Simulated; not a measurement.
**Quasiparticle gap of PtSe2/PtSe2 (1T bilayer)**

Aim: the quasiparticle gap of PtSe2/PtSe2 (1T bilayer), starting from PBE.

Calculated with an electronic-structure code; PBE, then G0W0 on it, plane waves, PAW.

**1. Set-up**

The cell holds 6 atoms: 2 Pt and 4 Se. Its edges and angles: a = 3.750 Å, b = 3.750 Å, c = 43.900 Å, α = 90.0°, β = 90.0°, γ = 120.0°. It derives from Pt1Se2. Regions: layer 1 (PtSe2), 3 atoms (1 Pt and 2 Se); layer 2 (PtSe2), 3 atoms (1 Pt and 2 Se). Vacuum lies along c.

The start is a generated structure, not a measured one. At the settings of the band run the largest force is still 0.11 eV/Å. Spin-orbit coupling is left out unless a step names it. The Coulomb interaction is cut off across the vacuum.

**2. Relaxation**

The structure is relaxed first.

This step: DFT, PBE-D3(BJ), plane waves, PAW; PAW set soft_1.

Contents of input.yaml:

```yaml
crystal:
  lattice:
    - [3.75, 0.0, 0.0]
    - [-1.875, 3.2475952642, 0.0]
    - [0.0, 0.0, 43.9]
  atoms:
    - { symbol: Pt, position: [0.0, 0.0, 0.4348519362] }
    - { symbol: Se, position: [0.3333333333, 0.6666666667, 0.4646924829] }
    - { symbol: Se, position: [0.6666666667, 0.3333333333, 0.4050113895] }
    - { symbol: Pt, position: [0.3333333333, 0.6666666667, 0.5651480638] }
    - { symbol: Se, position: [0.0, 0.0, 0.5949886105] }
    - { symbol: Se, position: [0.6666666667, 0.3333333333, 0.5353075171] }
  periodic: [true, true, false]
kpoints:
  mp_grid: { grid: [6, 6, 1] }
hamiltonian:
  xc: pbe
  dispersion: d3bj
  pseudopotentials: { kind: paw, paw: { folder: soft_1 } }
scf:
  occupations: { method: fermi_dirac, width: 0.02 }
relax:
  f_tol: 0.01
  max_steps: 100
  cell: {}
output:
  write_density: true
  write_potential: true
  elf: true
  volumetric_format: npy
```

The run is started by

```bash
> dft run input.yaml --threads 3 --pin off --max-ram 92160MiB --backend cuda --events-out ev --progress --plain --runs-dir out --devices 1 --max-vram 13GiB
```

Numbers of over 12 decimals in the logs are rounded to 6 here.

Output:

```text
GPUs: using 1 of 1 available (devices: 1).
Engine: dft, x86_64-unknown-linux-gnu
Pseudopotentials: kind: paw
Pseudopotential: Pt, paw, valence charge 18, recommended cutoff 420 eV (normal), soft_1/Pt.paw
Pseudopotential: Se, paw, valence charge 16, recommended cutoff 420 eV (normal), soft_1/Se.paw
Functional definition: PBE
  parameter kappa = 0.804
  parameter beta = 0.066725
  exchange = pbe_x(kappa = kappa, mu = beta*pi^2/3)
  correlation = pbe_c(beta = beta)
device memory: the entry about to start is reckoned to put 4.9 GiB on a device that reports 61.6 GiB free (of which the cap on the GPU budget leaves the run 13.0 GiB)
GPU FFT provider: cuFFT
GPU libraries: cuBLAS 13.8.2, cuFFT 12.4.0, cuSOLVER 12.3.4
Crystal: 6 atoms, lattice volume = 534.635 Å³
Basis set: ecut = 420 eV, 10527 PW (Γ), exchange–correlation on 54×54×600 points (8 copies of the dense FFT grid, shifted against one another)
Bands: 60, of which v1, the nominal top of the filled ones, is band 50 counted from 1 (49 counted from 0)
Symmetry: 6 space group operations
Space group: P3m1 (ITA 156), of the structure as read, at distance tolerance 8.1e-5 Å
k-points: 7 of 36 (time reversal used)
Non-local potential: Pt, projectors of the file, l = 0: 3, l = 1: 2, l = 2: 2, l = 3: 1
Non-local potential: Se, projectors of the file, l = 0: 2, l = 1: 2, l = 2: 3, l = 3: 1
PAW form: soft (Blöchl's): semilocal exchange-correlation on the pseudo side does not see the compensation charge
PAW one-centre angular grid: Pt, 590 points (default); XC on 64 Gauss nodes
PAW one-centre angular grid: Se, 590 points (default); XC on 64 Gauss nodes
Initial density: superposition of atomic densities (neutral atoms: chi_scale 0, normalization atom)
Initial wavefunctions: pseudopotential atomic-orbital guess
GPU buffer pool allocated for 218700 grid points (all kernels)
GPU transforms: local potential and band sums: pruned to the plane-wave sphere, on 25×25×300
Functional: x = pbe(κ = 0.804, μ = 0.219515), c = pbe(β = 0.066725)
SCF iter   1: F=—  HF=-46931.853120 eV  |F-HF|=—  |Δ(HF+E_count)|=         —  Δρ=3.90e-2  dr2=9.06e0  ethr=3.10e-3  ⟨swp⟩=13.9  Hψ=2190  notcnv=0
preconditioner: auto → Resta (q_TF=auto, 2.063 Å⁻¹)  ε∞=2.3  [insulator: Δε(μ)=1.439 eV  Ē_g=9.335 eV  σ=0.020 eV  W_gap=1.00  n_scr=94 (ndim 8)  ℏωp=10.7 eV  f_vac=0.730  D(μ)=0.00/eV (n_scr^D=0)  ε∞_Penn≈2.3  vacuum switching on, ρ_ref=6.3e-3 e/Å³]
SCF iter   2: F=—  HF=-46931.254733 eV  |F-HF|=—  |Δ(HF+E_count)|=   5.98e-1  Δρ=2.26e-2  dr2=5.37e0  ethr=3.10e-3  ⟨swp⟩=4.1  Hψ=1036  notcnv=0  defer=42
SCF iter   3: F=—  HF=-46930.277326 eV  |F-HF|=—  |Δ(HF+E_count)|=   9.77e-1  Δρ=9.09e-3  dr2=1.91e-1  ethr=3.10e-3  ⟨swp⟩=3.0  Hψ=775  notcnv=0  defer=30
SCF iter   4: F=—  HF=-46930.298610 eV  |F-HF|=—  |Δ(HF+E_count)|=   2.13e-2  Δρ=3.36e-3  dr2=8.54e-1  ethr=1.91e-4  ⟨swp⟩=4.6  Hψ=833  notcnv=0  defer=34
SCF iter   5: F=—  HF=-46930.242436 eV  |F-HF|=—  |Δ(HF+E_count)|=   5.62e-2  Δρ=9.06e-4  dr2=3.50e-2  ethr=1.91e-4  ⟨swp⟩=4.4  Hψ=707  notcnv=0  defer=34
SCF iter   6: F=—  HF=-46930.241196 eV  |F-HF|=—  |Δ(HF+E_count)|=   1.24e-3  Δρ=6.68e-4  dr2=2.25e-2  ethr=3.50e-5  ⟨swp⟩=3.6  Hψ=703  notcnv=0  defer=34
SCF iter   7: F=—  HF=-46930.239924 eV  |F-HF|=—  |Δ(HF+E_count)|=   1.27e-3  Δρ=2.77e-4  dr2=2.70e-4  ethr=2.25e-5  ⟨swp⟩=3.1  Hψ=558  notcnv=0  defer=34
SCF iter   8: F=—  HF=-46930.239944 eV  |F-HF|=—  |Δ(HF+E_count)|=   1.98e-5  Δρ=9.95e-5  dr2=1.64e-4  ethr=2.70e-7  ⟨swp⟩=3.1  Hψ=721  notcnv=0  defer=34
SCF iter   9: F=—  HF=-46930.239766 eV  |F-HF|=—  |Δ(HF+E_count)|=   1.77e-4  Δρ=5.56e-5  dr2=3.49e-5  ethr=1.64e-7  ⟨swp⟩=3.1  Hψ=628  notcnv=0  defer=34
SCF iter  10: F=—  HF=-46930.240032 eV  |F-HF|=—  |Δ(HF+E_count)|=   2.66e-4  Δρ=2.03e-5  dr2=2.31e-6  ethr=3.49e-8  ⟨swp⟩=3.0  Hψ=640  notcnv=0  defer=34
SCF iter  11: F=—  HF=-46930.240035 eV  |F-HF|=—  |Δ(HF+E_count)|=   2.42e-6  Δρ=6.27e-6  dr2=3.02e-7  ethr=2.31e-9  ⟨swp⟩=3.0  Hψ=740  notcnv=0  defer=34
SCF iter  12: F=-46930.240035 eV  HF=-46930.240035 eV  |F-HF|=4.05e-8  |Δ(HF+E_count)|=   2.95e-7  Δρ=2.70e-6  dr2=5.43e-8  ethr=1.00e-10  ⟨swp⟩=14.1  Hψ=3670  notcnv=0
SCF 1 converged in 12 iterations: F = -46930.240035 eV  dr2 = 5.43e-8
  greatest PAW one-centre occupation: 1.000 electrons in one spin orbital (limit 2), on the Pt atom at site 0 (counted from 0), in its partial waves of l = 0
relax step   1: F+E_penalty+E_count = -46930.24003525 eV  Δ(F+E_penalty+E_count) = +0.000e0 eV  max|allowed force component| = 1.197e-1 eV/Å  Δτ_max = 0.0000 Å  P = -2.631 N/m  Ω = 534.635 Å³  fix = [c, alpha, beta]  reactions: c -0.000 N/m  (12 SCF iters, dr2 threshold 1.00e-7 eV, accepted)
[...]
relax step   2: F+E_penalty+E_count = -46930.30139375 eV  Δ(F+E_penalty+E_count) = -6.136e-2 eV  max|allowed force component| = 6.007e-2 eV/Å  Δτ_max = 0.1914 Å  P = +0.726 N/m  Ω = 520.571 Å³  energy of the carried Pulay correction = +8.558e-4 eV  fix = [c, alpha, beta]  reactions: c +0.000 N/m  (10 SCF iters, dr2 threshold 6.00e-7 eV, accepted)
[...]
relax step   3: F+E_penalty+E_count = -46930.29735158 eV  Δ(F+E_penalty+E_count) = +4.042e-3 eV  max|allowed force component| = 1.714e-1 eV/Å  Δτ_max = 0.1592 Å  P = +0.007 N/m  Ω = 527.469 Å³  energy of the carried Pulay correction = +4.333e-4 eV  fix = [c, alpha, beta]  (9 SCF iters, dr2 threshold 3.91e-7 eV, rejected (line search))
[...]
relax step   4: F+E_penalty+E_count = -46930.30414766 eV  Δ(F+E_penalty+E_count) = -2.754e-3 eV  max|allowed force component| = 2.207e-1 eV/Å  Δτ_max = 0.0796 Å  P = +0.922 N/m  Ω = 525.491 Å³  energy of the carried Pulay correction = +5.538e-4 eV  fix = [c, alpha, beta]  reactions: c +0.000 N/m  (15 SCF iters, accepted)
[...]
relax step   5: F+E_penalty+E_count = -46930.30826935 eV  Δ(F+E_penalty+E_count) = -4.122e-3 eV  max|allowed force component| = 1.028e-2 eV/Å  Δτ_max = 0.0190 Å  P = -0.121 N/m  Ω = 527.093 Å³  energy of the carried Pulay correction = +4.561e-4 eV  fix = [c, alpha, beta]  reactions: c -0.000 N/m  (8 SCF iters, dr2 threshold 6.00e-7 eV, accepted)
[...]
relax step   6: F+E_penalty+E_count = -46930.30840745 eV  Δ(F+E_penalty+E_count) = -1.381e-4 eV  max|allowed force component| = 1.815e-3 eV/Å  Δτ_max = 0.0054 Å  P = -0.006 N/m  Ω = 526.585 Å³  energy of the carried Pulay correction = +4.871e-4 eV  fix = [c, alpha, beta]  reactions: c -0.000 N/m  (8 SCF iters, dr2 threshold 1.09e-8 eV, accepted)
[...]
relax step   7: F+E_penalty+E_count = -46930.30790864 eV  Δ(F+E_penalty+E_count) = +4.988e-4 eV  max|allowed force component| = 1.864e-3 eV/Å  Δτ_max = 0.0000 Å  P = -0.005 N/m  Ω = 526.585 Å³  fix = [c, alpha, beta]  reactions: c -0.000 N/m  stress off target by 4.55e-3 N/m on what of the cell is left free  SCF on the basis re-selected at this cell (its energy is not comparable with the rows above)  (8 SCF iters)
basis re-selected at this cell: Δ(F+E_penalty+E_count) = +4.988e-4 eV, ΔP = +0.002 N/m vs the last step (what re-selecting the basis moved, of the pressure what is left beyond the Pulay correction that the steps carried, after the strain that the cell walked since its last selection, with what the two solves' SCF thresholds leave and, on support functions, any second-order correction that the steps lacked; it is no measure of the basis error at this ecutwfc). The dense FFT grid was sized anew with the basis: this SCF ran on 25×25×300 points, the steps before it on 27×27×300, so part of this shift can come from that change (see relax.cell in the input reference). [rest of the remark cut]
SCF converged after 8 iterations
Free energy (F): -46930.307909 eV
Harris-Foulkes:  -46930.307909 eV  (|F-HF|=7.64e-10)
Internal energy: -46930.307909 eV  (E = F + TS)
E sigma→0 (E₀):  -46930.307909 eV
Fermi energy:    -4.722050 eV
--- Per-component energies (eV) ---
  E_band       = -3699.980557
  E_kinetic    = 1633.910174
  E_local      = -594181.047871  (includes V_loc(G=0)·N_el)
  E_nonlocal   = -1008.708244
  E_hartree    = 296075.054152
  E_xc         = -804.893507
  E_vxc        = -904.087387  (∫ρ·V_xc dr)
  E_paw        = -27489.006376  (= ΣΔE_a)
  E_vpaw       = -1390.156654  (= ΣTr[D̂ρ^β])
  E_aug_tail   = 0.000798  (compensation charges beyond the density's cutoff)
  E_ewald      = 278846.626734
  E_disp       = -2.243769  (pairwise vdW)
  E_smearing   = -0.000000  (= −TS)
  E_closure    = -0.000000  (closes the sum)
  Σ components = -46930.307909   (vs F -46930.307909, Δ=0.00e0)
--- Forces (eV/Å), atoms counted from 1 ---
  atom   1  Pt     0.00000000     0.00000000     0.00181077
  atom   2  Se     0.00000000     0.00000000     0.00103636
  atom   3  Se    -0.00000000    -0.00000000    -0.00116753
  atom   4  Pt     0.00000000     0.00000000    -0.00086865
  atom   5  Se    -0.00000000    -0.00000000     0.00105304
  atom   6  Se     0.00000000     0.00000000    -0.00186390
  max |Σ_I F_I| component: 9.30e-8 eV/Å
--- 2D stress c σ (N/m, compression-positive) ---
       -0.004553       0.000000      -0.000000
        0.000000      -0.004553       0.000000
       -0.000000       0.000000      -0.000000
  P = ½ c Tr σ = -0.0046 N/m
--- Band table (eV; the first three rows and the last of 7) ---
  k-point 0: bands = [... 46 lower, -5.8950, -5.6517, -5.6517, -5.2797, -2.9349, -2.9349, -2.6362, -2.6362, ... 6 higher]
  k-point 1: bands = [... 46 lower, -5.9735, -5.8551, -5.6986, -5.1621, -4.0505, -3.7270, -3.2915, -2.8989, ... 6 higher]
  k-point 2: bands = [... 46 lower, -6.7250, -6.4756, -6.4536, -6.0531, -4.1712, -3.4055, -3.3977, -2.8894, ... 6 higher]
  k-point 6: bands = [... 46 lower, -6.9147, -6.7126, -6.5367, -6.5257, -4.3035, -3.9984, -3.8890, -3.3531, ... 6 higher]
  ° read free of the cell's end (the report's vacuum.weakly_bound_levels)
--- Relaxed structure (6 steps of the walk, 5 accepted, 1 SCFs on fresh bases) ---
  F+E_penalty+E_count = -46930.30790864 eV   max|allowed force component| = 1.864e-3 eV/Å   (the final SCF, on the basis selected at the relaxed cell)
  cell:  # Å, volume = 526.5846 Å³
    - [3.721658, 0, 0]
    - [-1.860829, 3.223051, 0]
    - [0, 0, 43.9]
  atoms:
    - { symbol: Pt, position: [9.694356678805842e-18, 2.7698161939445258e-18, 0.440389] }
    - { symbol: Se, position: [0.333333, 0.666667, 0.470071] }
    - { symbol: Se, position: [0.666667, 0.333333, 0.410290] }
    - { symbol: Pt, position: [0.333333, 0.666667, 0.559677] }
    - { symbol: Se, position: [-9.149724331520076e-18, -2.614206951862883e-18, 0.589763] }
    - { symbol: Se, position: [0.666667, 0.333333, 0.529811] }
```

The job ended after 21 s (1 × NVIDIA H100 80GB HBM3 (shared by 6 runs) with 3 threads of AMD EPYC 7R13 (Zen 3), shared host; peak memory 1.1 GiB; 37 s of CPU time).

Step by step:

```csv
step,energy less that of the first step (eV),largest force component (eV/Å),volume (Å³)
1,0.0000,0.1197,534.64
2,-0.0614,0.0601,520.57
3,-0.0573,0.1714,527.47
4,-0.0641,0.2207,525.49
5,-0.0682,0.0103,527.09
6,-0.0684,0.0018,526.58
7*,-0.0679,0.0019,526.58
```

Relaxation steps marked * repeat the geometry before them on a plane-wave basis chosen anew for their cell, so energy and pressure can jump there. Relaxation step 3 was tried and not accepted.

Forces are held to the 6 operations that the run works with; a distortion that breaks them can't arise in this run.

```csv
cell as run,before,after,change
a (Å),3.750,3.722,-0.8 %
b (Å),3.750,3.722,-0.8 %
```

The atoms that moved most (Å, along periodic axes as changes of fractional coordinates times the final cell, across vacuum about the mean position):

```csv
atom,dx,dy,dz,length
Pt1,0.000,0.000,0.243,0.243
Se6,0.000,0.000,-0.241,0.241
Pt4,0.000,0.000,-0.240,0.240
Se2,0.000,0.000,0.236,0.236
Se3,0.000,0.000,0.232,0.232
Se5,0.000,0.000,-0.229,0.229
```

Final coordinates:

```cif
data_structure
_symmetry_space_group_name_H-M 'P 1'
_symmetry_Int_Tables_number 1
_cell_length_a 3.7217
_cell_length_b 3.7217
_cell_length_c 43.9000
_cell_angle_alpha 90.000
_cell_angle_beta 90.000
_cell_angle_gamma 120.000
_cell_volume 526.58
loop_
_atom_site_label
_atom_site_type_symbol
_atom_site_fract_x
_atom_site_fract_y
_atom_site_fract_z
_atom_site_occupancy
Pt1 Pt 0.00000 0.00000 0.44039 1
Se2 Se 0.33333 0.66667 0.47007 1
Se3 Se 0.66667 0.33333 0.41029 1
Pt4 Pt 0.33333 0.66667 0.55968 1
Se5 Se 0.00000 0.00000 0.58976 1
Se6 Se 0.66667 0.33333 0.52981 1
```

The program's warnings for this run: band table not solved further.

**3. The PBE band structure**

Levels along a band path and on the mesh show where this functional puts the band edges.

This step: DFT, PBE, plane waves, PAW; PAW set soft_1.

The cell differs from the one that the last finished run ended in (c 43.900 → 39.000 Å).

Contents of input.yaml:

```yaml
crystal:
  lattice:
    - [3.7216582853, 0.0, 0.0]
    - [-1.8608291427, 3.2230506193, 0.0]
    - [0.0, 0.0, 39.0]
  atoms:
    - { symbol: Pt, position: [0.0, 0.0, 0.4328692957] }
    - { symbol: Se, position: [0.3333333333, 0.6666666667, 0.4662805225] }
    - { symbol: Se, position: [0.6666666667, 0.3333333333, 0.3989890657] }
    - { symbol: Pt, position: [0.3333333333, 0.6666666667, 0.5671446757] }
    - { symbol: Se, position: [0.0, 0.0, 0.6010109343] }
    - { symbol: Se, position: [0.6666666667, 0.3333333333, 0.5335265406] }
  periodic: [true, true, false]
kpoints:
  mp_grid: { grid: [6, 6, 1] }
  band_path:
    path:
      - [0, 0, 0]
      - [0.5, 0, 0]
      - [0.3333333333333, 0.3333333333333, 0]
      - [0, 0, 0]
    npoints: 10
hamiltonian:
  xc: pbe
  pseudopotentials: { kind: paw, paw: { folder: soft_1 } }
scf:
  occupations: { method: fermi_dirac, width: 0.02 }
  n_extra_bands: 6
output:
  eigenvalues: true
  forces: true
  stress: true
  write_density: true
  write_potential: true
  elf: true
  volumetric_format: npy
```

Output:

```text
[...]
GPUs: using 1 of 1 available (devices: 1).
[...]
GPU FFT provider: cuFFT
GPU libraries: cuBLAS 13.8.2, cuFFT 12.4.0, cuSOLVER 12.3.4
Crystal: 6 atoms, lattice volume = 467.809 Å³
Basis set: ecut = 420 eV, 9215 PW (Γ), exchange–correlation on 50×50×540 points (8 copies of the dense FFT grid, shifted against one another)
Bands: 56, of which v1, the nominal top of the filled ones, is band 50 counted from 1 (49 counted from 0)
Symmetry: 6 space group operations
[...]
k-points: 7 of 36 (time reversal used)
[...]
GPU buffer pool allocated for 168750 grid points (all kernels)
[...]
SCF iter   1: F=—  HF=-46929.630638 eV  |F-HF|=—  |Δ(HF+E_count)|=         —  Δρ=4.12e-2  dr2=8.74e0  ethr=3.10e-3  ⟨swp⟩=12.7  Hψ=2002  notcnv=0
[...]
SCF iter  12: F=-46928.064126 eV  HF=-46928.064126 eV  |F-HF|=4.63e-8  |Δ(HF+E_count)|=   1.63e-7  Δρ=1.43e-6  dr2=1.45e-8  ethr=1.00e-10  ⟨swp⟩=25.1  Hψ=3886  notcnv=0
SCF 1 converged in 12 iterations: F = -46928.064126 eV  dr2 = 1.45e-8
  Residual-converged pass: ⟨swp⟩=1.0  Hψ=420  notcnv=0  max |occ|·‖R‖ = 7.0e-9 eV (tolerance 1.0e-8 eV)  dr2=1.45e-8  dr2_onsite=1.09e-9  max |Δocc| = 3.7e-20
[...]
NSCF: frozen V_eff on 31 k-points
WARN: The input density's exchange-correlation potential varies sharply where the density is thin. Do not read a vacuum level from v_tot or v_xc, or from such a field of the output density. On a cell that repeats whose density bears no net charge and no dipole along the vacuum's axis use v_es (v_loc + v_h of the components); under efield.dipole_correction with no amplitude use v_es + v_field, which holds any external [...]
SCF converged after 12 iterations
Free energy (F): -46928.064126 eV
[...]
Internal energy: -46928.064126 eV  (E = F + TS)
E sigma→0 (E₀):  -46928.064126 eV
Fermi energy:    -4.722077 eV
[...]
--- Forces (eV/Å), atoms counted from 1 ---
  atom   1  Pt     0.00000000     0.00000000    -0.10023155
  atom   2  Se     0.00000000    -0.00000000    -0.04931036
  atom   3  Se    -0.00000000     0.00000000    -0.10761615
  atom   4  Pt     0.00000000     0.00000000     0.09679944
  atom   5  Se    -0.00000000    -0.00000000     0.10746252
  atom   6  Se     0.00000000    -0.00000000     0.05290072
  max |Σ_I F_I| component: 4.61e-6 eV/Å
--- 2D stress c σ (N/m, compression-positive) ---
        3.068735       0.000000       0.000000
        0.000000       3.068735       0.000000
        0.000000       0.000000       0.000000
  P = ½ c Tr σ = 3.0687 N/m
--- Band table (eV; the first three rows and the last of 7) ---
  k-point 0: bands = [... 46 lower, -5.8950, -5.6517, -5.6517, -5.2797, -2.9349, -2.9349, -2.6362, -2.6362, ... 2 higher]
  k-point 1: bands = [... 46 lower, -5.9735, -5.8551, -5.6986, -5.1621, -4.0505, -3.7270, -3.2916, -2.8990, ... 2 higher]
  k-point 2: bands = [... 46 lower, -6.7250, -6.4756, -6.4536, -6.0531, -4.1712, -3.4055, -3.3977, -2.8894, ... 2 higher]
  k-point 6: bands = [... 46 lower, -6.9147, -6.7126, -6.5368, -6.5258, -4.3036, -3.9984, -3.8890, -3.3532, ... 2 higher]
```

Elapsed: 12 s, on 1 × NVIDIA H100 80GB HBM3 (shared by 6 runs) with 3 threads; peak memory 1.1 GiB.

This step gave:

| Quantity | Value |
| --- | --- |
| filled bands | 50 |
| gap | 0.4395 eV |
| valence top at | k = (0.067, 0.067, 0.000) |
| conduction bottom at | k = (0.250, 0.000, 0.000) |
| least direct gap | 1.076 eV |
| cell height | 39.00 Å |
| thickness between outer atoms | 7.879 Å |
| ionisation potential (top face) | 4.900 eV |
| electron affinity (top face) | 4.461 eV |

Over mesh and path the gap is 0.439 eV, from k = (0.067, 0.067, 0.000) to k = (0.250, 0.000, 0.000). The least direct gap found is 1.076 eV, at k = (0.200, 0.000, 0.000). On the 6×6×1 mesh alone the same run gives 0.859 eV, so that mesh misses an edge of PBE: 0.859 − 0.439 = +0.420 eV. The program's warnings for this run: xc potential rough in thin density.

The electronic bands at the labelled points (eV, zero at the top of the highest nominally filled band):

```csv
point,band 47,band 48,band 49,band 50,band 51,band 52,band 53,band 54
Γ,-0.95,-0.70,-0.70,-0.33,2.01,2.01,2.31,2.31
halfway,-1.30,-1.09,-1.02,-0.72,0.44,1.34,1.54,1.99
M,-2.65,-2.46,-2.37,-1.96,1.51,1.62,1.75,2.20
halfway,-2.09,-1.98,-1.75,-1.60,0.93,1.13,1.53,1.78
K,-1.97,-1.76,-1.59,-1.58,0.65,0.95,1.06,1.60
halfway,-1.56,-1.31,-0.92,-0.65,0.75,0.92,1.18,1.75
Γ,-0.95,-0.70,-0.70,-0.33,2.01,2.01,2.31,2.31
```

Electrostatic potential energy in the ca plane at fractional y = 0.000, with atoms of Pt and Se within 0.2 Å of it. With pseudopotentials it is smooth inside the atoms' cores, unlike the true potential.

Ten even steps from '0' (-46 eV) to '9' (0 eV), each cell a mean:
```
99999999999999999999860000389999999999965896
99999999999999999999973002689999999999985455
99999999999999999999987667889999999998888778
99999999999999999998888888888999988888888999
99999999999999999998788999878899988777778999
99999999999999999998888998888899988887788999
99999999999999999999888888888999998888888888
99999999999999999999986325799999999999987556
99999999999999999999971000589999999999974675
99999999999999999999850000289999999999865997
```
Columns run along c (16.0 Å, from fractional 0.21 to 0.62 of the cell; values clipped at the 3rd and 97th percentile), rows up along a (3.7 Å). Atoms in or near the plane, at fractional coordinates: Pt at (0.43, 0.00), Se at (0.60, 0.00).

Valence density in the ca plane at fractional y = 0.000, with atoms of Pt and Se within 0.2 Å of it. It is the smooth field of the valence electrons, not physical close to the nuclei.

Ten steps, logarithmic in the rise over the least value, from '0' (0 e/Å³) to '9' (42 e/Å³), each cell a mean:
```
00000000000000000000025665310000000000013785
00000000000000000000013453210000000000012332
00000000000000000000111221110000000000111111
00000000000000000000111111111000001111111000
00000000000000000001111000111000011111111000
00000000000000000001111001111000011111111000
00000000000000000000111111110000000111111110
00000000000000000000012332110000000000011221
00000000000000000000024665210000000000012563
00000000000000000000125676310000000000014996
```
Columns run along c (16.0 Å, from fractional 0.21 to 0.62 of the cell), rows up along a (3.7 Å). Atoms in or near the plane, at fractional coordinates: Pt at (0.43, 0.00), Se at (0.60, 0.00).

[end of part 1 of 2]

[Paths, hosts, dates, memory and timing lines, banners, echoed tables and standing remarks are left out of the program output.]

[Logs are printed without paths, hosts, clocks, repeated set-up lines and the standing remarks that a program may print on its own settings, such as how far it seeks lower states.]

[Runs of the session that timed out or met a known fault of the program may be left out.]

[Cells called generated may have been cut or substituted from an entry of the Crystallography Open Database or the Materials Project.]

[Hosts, paths, dates, database ids (printed as entryN), source tags and the programs' standing remarks are cut or masked in the printed files.]
